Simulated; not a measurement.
# Interface layers in Al/LiH/Os, part 2 of 7

Aim: how does a layer inserted at one face change the conductance of Al/LiH/Os? The lower electrode is Al fcc(111), the upper one Os hcp(0001); the barrier is LiH rock salt(111) (H and H faces). In the first transport cell, after relaxation, the nearest pair of electrode and barrier is Al–H at 2.30 Å, at a slant, at the lower face and Os–H at 1.95 Å, at a slant, at the upper one. Added layers are forced onto the same net, whatever their own spacing. All share a net of side 2.835 Å, which strains the lower electrode by -0.8 %, the upper one by +3.1 % and the barrier by +0.0 %, against typed lattice constants near PBE's. The first steps treat the bulk electrodes alone.

PBE DFT, plane waves, PAW files (the session's first sound run).

So far: Starting point; The strained electrode, 3 atoms, electrode Al fcc(111).

## Step 3: Layer spacing of the electrode, 2 atoms, electrode Os hcp(0001)

System of this step: Os. Symmetry: P6_3/mmc, No. 194, hexagonal system. The conventional cell has a = 2.835 Å, b = 2.835 Å, c = 4.256 Å, α = 90.00°, β = 90.00°, γ = 120.00°. Nearest to Os lie 12 Os at 2.68 to 2.83 Å.

The electrode is held to the junction's net and relaxed along the normal; its spacing is used for the ideal lead layers.

input.yaml

```yaml
crystal:
  lattice:
    - [2.835, 0.0, 0.0]
    - [-1.4175, 2.4551820197, 0.0]
    - [0.0, 0.0, 4.2558818182]
  atoms:
    - { symbol: Os, position: [0.0, 0.0, 0.0] }
    - { symbol: Os, position: [0.3333333333, 0.6666666667, 0.5] }
kpoints:
  mp_grid: { grid: [18, 18, 7] }
scf:
  occupations: { method: fermi_dirac, width: 0.1 }
  max_iter: 150
hamiltonian:
  xc: pbe
relax:
  f_tol: 0.01
  max_steps: 40
  cell: { fix: [a, b, angles] }
```

Run with:

```
dft run input.yaml --threads 4 --pin off --max-ram 10240MiB --backend cpu --events-out ev --progress --plain --runs-dir out
```

Numbers of over 12 decimals in the logs are rounded to 6 here.

What it wrote:

```text
[...]
Crystal: 2 atoms, lattice volume = 29.623 Å³
Basis set: ecut = 420 eV, 579 PW (Γ), exchange–correlation on 40×40×60 points (8 copies of the dense FFT grid, shifted against one another)
Bands: 20, of which v1, the nominal top of the filled ones, is band 16 counted from 1 (15 counted from 0)
Symmetry: 24 space group operations
[...]
k-points: 148 of 2268
[...]
SCF iter   1: F=—  HF=-22768.995054 eV  |F-HF|=—  |Δ(HF+E_count)|=         —  Δρ=1.04e-2  dr2=1.40e-2  ethr=1.77e-3  ⟨swp⟩=4.6  Hψ=11455  notcnv=0
[...]
SCF iter   6: F=-22768.998562 eV  HF=-22768.998562 eV  |F-HF|=2.69e-10  |Δ(HF+E_count)|=  1.86e-10  Δρ=1.95e-6  dr2=6.16e-10  ethr=4.52e-11  ⟨swp⟩=1.8  Hψ=9714  notcnv=0
SCF 1 converged in 6 iterations: F = -22768.998562 eV  dr2 = 6.16e-10
[...]
relax step   1: F+E_penalty+E_count = -22768.99856193 eV  Δ(F+E_penalty+E_count) = +0.000e0 eV  max|allowed force component| = 8.789e-17 eV/Å  Δτ_max = 0.0000 Å  P = -11.327 GPa  Ω = 29.623 Å³  fix = [a, b, alpha, beta, gamma]  reactions: a -19.021, b -19.021 GPa  (6 SCF iters, dr2 threshold 1.00e-7 eV, accepted)
Crystal: 2 atoms, lattice volume = 30.047 Å³
[...]
SCF iter   6: F=-22768.994918 eV  HF=-22768.994918 eV  |F-HF|=2.18e-11  |Δ(HF+E_count)|=  1.09e-11  Δρ=1.83e-7  dr2=6.08e-12  ethr=1.00e-12  ⟨swp⟩=1.0  Hψ=8316  notcnv=0
SCF 2 converged in 6 iterations: F = -22768.994918 eV  dr2 = 6.08e-12
relax step   2: F+E_penalty+E_count = -22768.99491750 eV  Δ(F+E_penalty+E_count) = +3.644e-3 eV  max|allowed force component| = 1.573e-16 eV/Å  Δτ_max = 0.0000 Å  P = -16.660 GPa  Ω = 30.047 Å³  energy of the carried Pulay correction = -2.271e-4 eV  fix = [a, b, alpha, beta, gamma]  (6 SCF iters, dr2 threshold 2.00e-7 eV, rejected (line search))
Crystal: 2 atoms, lattice volume = 29.787 Å³
[...]
SCF iter   6: F=-22769.000470 eV  HF=-22769.000470 eV  |F-HF|=3.64e-12  |Δ(HF+E_count)|=  6.55e-11  Δρ=1.86e-7  dr2=2.56e-12  ethr=1.00e-12  ⟨swp⟩=3.9  Hψ=13786  notcnv=0
SCF 3 converged in 6 iterations: F = -22769.000470 eV  dr2 = 2.56e-12
relax step   3: F+E_penalty+E_count = -22769.00046989 eV  Δ(F+E_penalty+E_count) = -1.908e-3 eV  max|allowed force component| = 4.163e-17 eV/Å  Δτ_max = 0.0000 Å  P = -13.460 GPa  Ω = 29.787 Å³  energy of the carried Pulay correction = -8.797e-5 eV  fix = [a, b, alpha, beta, gamma]  reactions: a -20.126, b -20.126 GPa  (6 SCF iters, accepted)
[...]
relax step   4: F+E_penalty+E_count = -22769.00047460 eV  Δ(F+E_penalty+E_count) = -4.717e-6 eV  max|allowed force component| = 1.480e-16 eV/Å  Δτ_max = 0.0000 Å  P = -13.396 GPa  Ω = 29.782 Å³  energy of the carried Pulay correction = -8.529e-5 eV  fix = [a, b, alpha, beta, gamma]  reactions: a -20.093, b -20.093 GPa  (6 SCF iters, dr2 threshold 4.10e-8 eV, accepted)
[...]
SCF iter   8: F=-22769.000554 eV  HF=-22769.000554 eV  |F-HF|=3.64e-12  |Δ(HF+E_count)|=  3.64e-12  Δρ=5.49e-11  dr2=5.86e-19  ethr=1.00e-12  ⟨swp⟩=1.1  Hψ=6536  notcnv=0
SCF 5 converged in 8 iterations: F = -22769.000554 eV  dr2 = 5.86e-19
relax step   5: F+E_penalty+E_count = -22769.00055443 eV  Δ(F+E_penalty+E_count) = -7.982e-5 eV  max|allowed force component| = 1.573e-16 eV/Å  Δτ_max = 0.0000 Å  P = -13.400 GPa  Ω = 29.782 Å³  fix = [a, b, alpha, beta, gamma]  reactions: a -20.096, b -20.096 GPa  stress off target by 9.94e-3 GPa on what of the cell is left free  SCF on the basis re-selected at this cell (its energy is not comparable with the rows above)  (8 SCF iters)
basis re-selected at this cell: Δ(F+E_penalty+E_count) = -7.982e-5 eV, ΔP = -0.005 GPa vs the last step (what re-selecting the basis moved, of the pressure what is left beyond the Pulay correction that the steps carried, after the strain that the cell walked since its last selection, with what the two solves' SCF thresholds leave and, on support functions, any second-order correction that the steps lacked; it is no m [...]
SCF converged after 8 iterations
Free energy (F): -22769.000554 eV
[...]
Internal energy: -22768.955845 eV  (E = F + TS)
E sigma→0 (E₀):  -22768.978200 eV
Entropy (-TS):   -0.044710 eV (-22.355 meV/atom)
Fermi energy:    24.170705 eV
[...]
--- Stress (GPa, compression-positive) ---
      -20.095759       0.000000       0.000000
        0.000000     -20.095759      -0.000000
        0.000000      -0.000000      -0.009944
  P = ⅓ Tr σ = -13.4005 GPa (-134.005 kbar)
--- Relaxed structure (4 steps of the walk, 3 accepted, 1 SCFs on fresh bases) ---
[...]
cell:  # Å, volume = 29.7815 Å³
    - [2.835000, 0, 0.0]
    - [-1.417500, 2.455182, 0.0]
    - [0.0, 0.0, 4.278681]
  atoms:
    - { symbol: Os, position: [9.25185853962003e-18, -5.08852219630634e-17, 0.0] }
    - { symbol: Os, position: [0.333333, 0.666667, 0.5] }
```

Elapsed: 5.3 s, on 4 threads of Arm Neoverse V1, shared host; peak memory 0.37 GiB.

Relaxation path:

```csv
step,energy less that of the first step (eV),largest force component (eV/Å),pressure (GPa),volume (Å³)
1,0.0000,0.0000,-11.33,29.62
2,0.0036,0.0000,-16.66,30.05
3,-0.0019,0.0000,-13.46,29.79
4,-0.0019,0.0000,-13.40,29.78
5*,-0.0020,0.0000,-13.40,29.78
```

Relaxation steps marked * repeat the geometry before them on a plane-wave basis chosen anew for their cell, so energy and pressure can jump there. Relaxation step 2 was tried and not accepted.

Forces are held to the 24 operations that the run works with; a distortion that breaks them can't arise in this run.

```csv
"conventional cell, symmetrised",before,after,change
a (Å),2.835,2.835,-0.0 %
b (Å),2.835,2.835,-0.0 %
c (Å),4.256,4.279,+0.5 %
volume (Å³/atom),14.81,14.89,+0.5 %
```

Final coordinates:

```xyz
2
Lattice="2.8350 0.0000 0.0000 -1.4175 2.4552 0.0000 0.0000 0.0000 4.2787" Properties=species:S:1:pos:R:3 pbc="T T T"
Os    0.0000    0.0000    0.0000
Os    0.0000    1.6368    2.1393
```

Numbers from this step:

| Item | Value |
| --- | --- |
| free energy | -22769.0006 eV |
| Fermi energy | 24.17 eV |
| pressure | -13.40 GPa |

## Step 4: Relaxing the interfaces, 17 atoms, spin none

System of this step: Al/LiH/Os. The cell holds 17 atoms: 4 Al, 5 H, 4 Li and 4 Os. Its edges and angles: a = 2.835 Å, b = 2.835 Å, c = 40.880 Å, α = 90.0°, β = 90.0°, γ = 120.0°. Vacuum lies along c.

The starting distances are typed guesses, too rough for a quantity that is exponential in distance. A short slab in vacuum serves: only the barrier and the layers next to it are taken over, and later cells can add or drop layers in the barrier's middle. The dipole correction removes the field that unlike faces would set up across the vacuum.

input.yaml

```yaml
crystal:
  lattice:
    - [2.835, 0.0, 0.0]
    - [-1.4175, 2.4551820197, 0.0]
    - [0.0, 0.0, 40.88037256]
  atoms:
    - { symbol: Al, position: [0.0, 0.0, 0.1956929328] }
    - { symbol: Al, position: [0.33333333, 0.66666667, 0.2530530799] }
    - { symbol: Al, position: [0.66666667, 0.33333333, 0.310413227] }
    - { symbol: Al, position: [0.0, 0.0, 0.3677733741] }
    - { symbol: H, position: [0.33333333, 0.66666667, 0.3946811524] }
    - { symbol: Li, position: [0.66666667, 0.33333333, 0.4230010915] }
    - { symbol: H, position: [0.0, 0.0, 0.4513210305] }
    - { symbol: Li, position: [0.33333333, 0.66666667, 0.4796409696] }
    - { symbol: H, position: [0.66666667, 0.33333333, 0.5079609087] }
    - { symbol: Li, position: [0.0, 0.0, 0.5362808477] }
    - { symbol: H, position: [0.33333333, 0.66666667, 0.5646007868] }
    - { symbol: Li, position: [0.66666667, 0.33333333, 0.5929207259] }
    - { symbol: H, position: [0.0, 0.0, 0.621240665] }
    - { symbol: Os, position: [0.33333333, 0.66666667, 0.6481484432] }
    - { symbol: Os, position: [0.66666667, 0.33333333, 0.7002013179] }
    - { symbol: Os, position: [0.33333333, 0.66666667, 0.7522541925] }
    - { symbol: Os, position: [0.66666667, 0.33333333, 0.8043070672] }
kpoints:
  mp_grid: { grid: [12, 12, 1] }
scf:
  occupations: { method: fermi_dirac, width: 0.1 }
  max_iter: 150
hamiltonian:
  xc: pbe
efield:
  axis: 3
  dipole_correction: true
relax:
  f_tol: 0.04
  max_steps: 60
output:
  forces: true
```

What it wrote:

```text
[...]
Crystal: 17 atoms, lattice volume = 284.545 Å³
Basis set: ecut = 420 eV, 5609 PW (Γ), exchange–correlation on 40×40×576 points (8 copies of the dense FFT grid, shifted against one another)
Bands: 64, of which v1, the nominal top of the filled ones, is band 47 counted from 1 (46 counted from 0)
Symmetry: 6 space group operations
[...]
k-points: 19 of 144 (time reversal used)
[...]
SCF iter   1: F=—  HF=-48587.115607 eV  |F-HF|=—  |Δ(HF+E_count)|=         —  Δρ=2.00e-2  dr2=1.93e2  ethr=1.77e-3  p=-0.104 e·Å  D=-6.59e-2 V/Å  ΔV_dip=2.69 eV  dr2_dipole=2.25e2  V_vac-E_F(+/−)=5.77/3.06 eV  ⟨swp⟩=10.3  Hψ=6321  notcnv=0  defer=18
efield: sawtooth ramp at fractional position 0.9500 (placed from the atoms, in the widest stretch of the axis that holds none; the zero of the levels goes with the place), width 0.1000; the density the first Hamiltonian is built on has a dipole p = -0.104 e·Å; the dipole correction subtracts the counter field D = -6.59e-2 V/Å, which shifts the + side's vacuum level by +2.69 eV against the − side's; the planar-averaged density in the ramp window peaks in size at 2.2e-4 e/Å³
[...]
SCF iter   2: F=—  HF=-48586.137260 eV  |F-HF|=—  |Δ(HF+E_count)|=   9.78e-1  Δρ=4.76e-3  dr2=8.54e-1  ethr=1.77e-3  p=-0.045 e·Å  D=-2.89e-2 V/Å  ΔV_dip=1.18 eV  dr2_dipole=2.78e-1  V_vac-E_F(+/−)=5.39/4.21 eV  ⟨swp⟩=2.2  Hψ=1637  notcnv=1  defer=39
[...]
SCF iter   7: F=-48586.109576 eV  HF=-48586.109581 eV  |F-HF|=5.43e-6  |Δ(HF+E_count)|=   1.77e-6  Δρ=2.13e-5  dr2=4.60e-6  ethr=4.30e-8  p=-0.040 e·Å  D=-2.54e-2 V/Å  ΔV_dip=1.04 eV  dr2_dipole=2.10e-6  V_vac-E_F(+/−)=5.26/4.22 eV  ⟨swp⟩=4.9  Hψ=3766  notcnv=0
SCF 1 converged in 7 iterations: F = -48586.109576 eV  dr2 = 4.60e-6
[...]
relax step   1: F+E_penalty+E_count = -48586.10957600 eV  Δ(F+E_penalty+E_count) = +0.000e0 eV  max|allowed force component| = 9.228e-1 eV/Å  Δτ_max = 0.0000 Å  (7 SCF iters, dr2 threshold 4.00e-5 eV, accepted)
[...]
SCF iter   1: F=—  HF=-48586.339269 eV  |F-HF|=—  |Δ(HF+E_count)|=         —  Δρ=1.09e-2  dr2=3.72e0  ethr=3.10e-3  p=-0.040 e·Å  D=-2.54e-2 V/Å  ΔV_dip=1.04 eV  dr2_dipole=2.03e-3  V_vac-E_F(+/−)=5.17/4.13 eV  ⟨swp⟩=5.3  Hψ=3887  notcnv=0  defer=39
efield: sawtooth ramp at fractional position 0.9500 (handed on by an earlier solve), width 0.1000; the density the first Hamiltonian is built on has a dipole p = -0.040 e·Å; the dipole correction subtracts the counter field D = -2.54e-2 V/Å, which shifts the + side's vacuum level by +1.04 eV against the − side's; the planar-averaged density in the ramp window peaks in size at 2.9e-5 e/Å³
[...]
SCF iter   2: F=—  HF=-48586.211484 eV  |F-HF|=—  |Δ(HF+E_count)|=   1.28e-1  Δρ=3.71e-3  dr2=1.18e-1  ethr=3.10e-3  p=-0.031 e·Å  D=-1.96e-2 V/Å  ΔV_dip=0.80 eV  dr2_dipole=8.78e-3  V_vac-E_F(+/−)=5.03/4.23 eV  ⟨swp⟩=2.0  Hψ=1624  notcnv=0  defer=51
[...]
SCF iter   6: F=-48586.193790 eV  HF=-48586.193814 eV  |F-HF|=2.37e-5  |Δ(HF+E_count)|=   2.54e-5  Δρ=4.77e-5  dr2=2.57e-5  ethr=5.72e-8  p=-0.035 e·Å  D=-2.21e-2 V/Å  ΔV_dip=0.90 eV  dr2_dipole=5.10e-6  V_vac-E_F(+/−)=5.08/4.18 eV  ⟨swp⟩=3.7  Hψ=4544  notcnv=0
SCF 2 converged in 6 iterations: F = -48586.193790 eV  dr2 = 2.57e-5
relax step   2: F+E_penalty+E_count = -48586.19379020 eV  Δ(F+E_penalty+E_count) = -8.421e-2 eV  max|allowed force component| = 1.963e0 eV/Å  Δτ_max = 0.1928 Å  (6 SCF iters, dr2 threshold 5.32e-5 eV, accepted)
[...]
SCF iter   6: F=-48586.358462 eV  HF=-48586.358481 eV  |F-HF|=1.92e-5  |Δ(HF+E_count)|=   1.21e-5  Δρ=3.63e-5  dr2=1.65e-5  ethr=9.33e-8  p=-0.040 e·Å  D=-2.53e-2 V/Å  ΔV_dip=1.03 eV  dr2_dipole=7.23e-6  V_vac-E_F(+/−)=5.17/4.14 eV  ⟨swp⟩=4.4  Hψ=3589  notcnv=0
WARN: efield: at this solve's end the planar-averaged density reaches 1.88e-5 e/Å³ inside the ramp window [0.9255, 0.0745] (bound 1e-5 e/Å³), and -1.15e-5 e/Å³ on another of its planes; by the running means of the window's planes the mean density over a ramp is at most 1.35e-5 e/Å³, which is held to the bound (the quickstart, § The vacuum guard, A window that rings); the window's nearer edge stands 4.62 Å from this s [...]
SCF 3 converged in 6 iterations: F = -48586.358462 eV  dr2 = 1.65e-5
relax step   3: F+E_penalty+E_count = -48586.35846208 eV  Δ(F+E_penalty+E_count) = -1.647e-1 eV  max|allowed force component| = 2.997e-1 eV/Å  Δτ_max = 0.1493 Å  (6 SCF iters, dr2 threshold 1.00e-4 eV, accepted)
[...]
relax step   4: F+E_penalty+E_count = -48586.38089250 eV  Δ(F+E_penalty+E_count) = -2.243e-2 eV  max|allowed force component| = 5.904e-2 eV/Å  Δτ_max = 0.1498 Å  (7 SCF iters, dr2 threshold 5.62e-6 eV, accepted)
[...]
relax step   5: F+E_penalty+E_count = -48586.38468321 eV  Δ(F+E_penalty+E_count) = -3.791e-3 eV  max|allowed force component| = 3.868e-2 eV/Å  Δτ_max = 0.0365 Å  (7 SCF iters, accepted)
SCF iter   1: F=—  HF=-48586.389666 eV  |F-HF|=—  |Δ(HF+E_count)|=         —  Δρ=2.27e-3  dr2=1.19e-1  ethr=6.89e-4  p=-0.043 e·Å  D=-2.75e-2 V/Å  ΔV_dip=1.12 eV  dr2_dipole=2.74e-2  V_vac-E_F(+/−)=5.19/4.06 eV  ⟨swp⟩=4.0  Hψ=2708  notcnv=0  defer=54
[...]
SCF iter   7: F=-48586.386331 eV  HF=-48586.386331 eV  |F-HF|=7.40e-9  |Δ(HF+E_count)|=   1.87e-8  Δρ=3.33e-6  dr2=7.71e-8  ethr=1.08e-10  p=-0.044 e·Å  D=-2.82e-2 V/Å  ΔV_dip=1.15 eV  dr2_dipole=4.43e-9  V_vac-E_F(+/−)=5.19/4.04 eV  ⟨swp⟩=3.7  Hψ=4649  notcnv=0
[...]
SCF 6 converged in 7 iterations: F = -48586.386331 eV  dr2 = 7.71e-8
relax step   6: F+E_penalty+E_count = -48586.38633106 eV  Δ(F+E_penalty+E_count) = -1.648e-3 eV  max|allowed force component| = 1.812e-2 eV/Å  Δτ_max = 0.0446 Å  (7 SCF iters, accepted)
SCF converged after 7 iterations
Free energy (F): -48586.386331 eV
[...]
Internal energy: -48586.193423 eV  (E = F + TS)
E sigma→0 (E₀):  -48586.289877 eV
Entropy (-TS):   -0.192908 eV (-11.348 meV/atom)
Fermi energy:    6.107409 eV
Dipole field:    D = -0.028147 V/Å  (p = -0.044260 e·Å, saw-weighted, corrected)
Work function:   Φ+ = 5.1889 eV   Φ− = 4.0383 eV
Levels:          The Fermi level and band energies are counted from a zero that moves with the ramp; work functions are not
Vacuum region:   at the solve's end the planar-averaged density reaches 1.77e-5 e/Å³ inside the ramp window [0.9255, 0.0745] (bound 1e-5 e/Å³), and -1.02e-5 e/Å³ on another of its planes
[...]
--- Forces (eV/Å), atoms counted from 1 ---
  atom   1  Al     0.00000000    -0.00000000     0.00467560
  atom   2  Al     0.00000000     0.00000000    -0.00018075
  atom   3  Al     0.00000000     0.00000000     0.00868591
  atom   4  Al     0.00000000    -0.00000000    -0.00524753
  atom   5  H      0.00000000     0.00000000     0.00380447
  atom   6  Li     0.00000000     0.00000000    -0.01389439
  atom   7  H      0.00000000     0.00000000     0.00447051
  atom   8  Li     0.00000000    -0.00000000    -0.00705813
  atom   9  H      0.00000000     0.00000000     0.00850803
  atom  10  Li    -0.00000000    -0.00000000    -0.00402704
  atom  11  H     -0.00000000    -0.00000000    -0.00766916
  atom  12  Li     0.00000000    -0.00000000     0.00314016
  atom  13  H      0.00000000     0.00000000     0.00375768
  atom  14  Os     0.00000000     0.00000000     0.00196760
  atom  15  Os     0.00000000    -0.00000000    -0.01811688
  atom  16  Os     0.00000000     0.00000000     0.00614404
  atom  17  Os     0.00000000     0.00000000     0.01106235
  max |Σ_I F_I| component: 2.25e-5 eV/Å
--- Relaxed structure (6 steps of the walk, 6 accepted, 0 SCFs on fresh bases) ---
  F+E_penalty+E_count = -48586.38633106 eV   max|allowed force component| = 1.812e-2 eV/Å
  atoms:
    - { symbol: Al, position: [-2.6536475674183566e-17, -7.581850192623895e-18, 0.183389] }
    - { symbol: Al, position: [0.333333, 0.666667, 0.241249] }
    - { symbol: Al, position: [0.666667, 0.333333, 0.298772] }
[...]
- { symbol: H, position: [0.333333, 0.666667, 0.396702] }
    - { symbol: Li, position: [0.666667, 0.333333, 0.424658] }
    - { symbol: H, position: [4.209752462485905e-18, 1.2027864178531087e-18, 0.453273] }
    - { symbol: Li, position: [0.333333, 0.666667, 0.481300] }
    - { symbol: H, position: [0.666667, 0.333333, 0.509908] }
    - { symbol: Li, position: [3.2976228724063828e-18, 9.421779635446794e-19, 0.537810] }
    - { symbol: H, position: [0.333333, 0.666667, 0.566783] }
    - { symbol: Li, position: [0.666667, 0.333333, 0.595214] }
    - { symbol: H, position: [1.6151689272321013e-17, 4.6147683635203006e-18, 0.628730] }
    - { symbol: Os, position: [0.333333, 0.666667, 0.654649] }
    - { symbol: Os, position: [0.666667, 0.333333, 0.706563] }
    - { symbol: Os, position: [0.333333, 0.666667, 0.758486] }
    - { symbol: Os, position: [0.666667, 0.333333, 0.808751] }
```

Wall time 39 s (4 threads); peak memory 0.86 GiB; 2.6 min of CPU time.

The steps of the relaxation:

```
step  energy less that of the first step (eV)  largest force component (eV/Å)
   1                                   0.0000                          0.9228
   2                                  -0.0842                          1.9626
   3                                  -0.2489                          0.2997
   4                                  -0.2713                          0.0590
   5                                  -0.2751                          0.0387
   6                                  -0.2768                          0.0181
```

The run keeps the 6 symmetry operations that it works with, so distortions that break them were not tested.

The atoms that moved most (Å):

```csv
atom,dx,dy,dz,length
Al1,0.000,0.000,-0.503,0.503
Al2,0.000,0.000,-0.483,0.483
Al3,0.000,0.000,-0.476,0.476
Al4,0.000,0.000,-0.430,0.430
H13,0.000,0.000,0.306,0.306
Os14,0.000,0.000,0.266,0.266
Os15,0.000,0.000,0.260,0.260
Os16,0.000,0.000,0.255,0.255
```

Numbers from this step:

```
free energy  : -48586.3863 eV
Fermi energy : 6.107 eV
```

The largest force component on a free atom ends at 0.018 eV/Å. At one or more of this run's solves the program warned of density in the dipole ramp over its bound, where dipole, forces and levels can be off.

[end of part 2 of 7]

[Logs are printed without paths, hosts, clocks, repeated set-up lines and the standing remarks that a program may print on its own settings, such as how far it seeks lower states.]

[Hosts, paths, dates, database ids (printed as entryN), source tags and the programs' standing remarks are cut or masked in the printed files.]
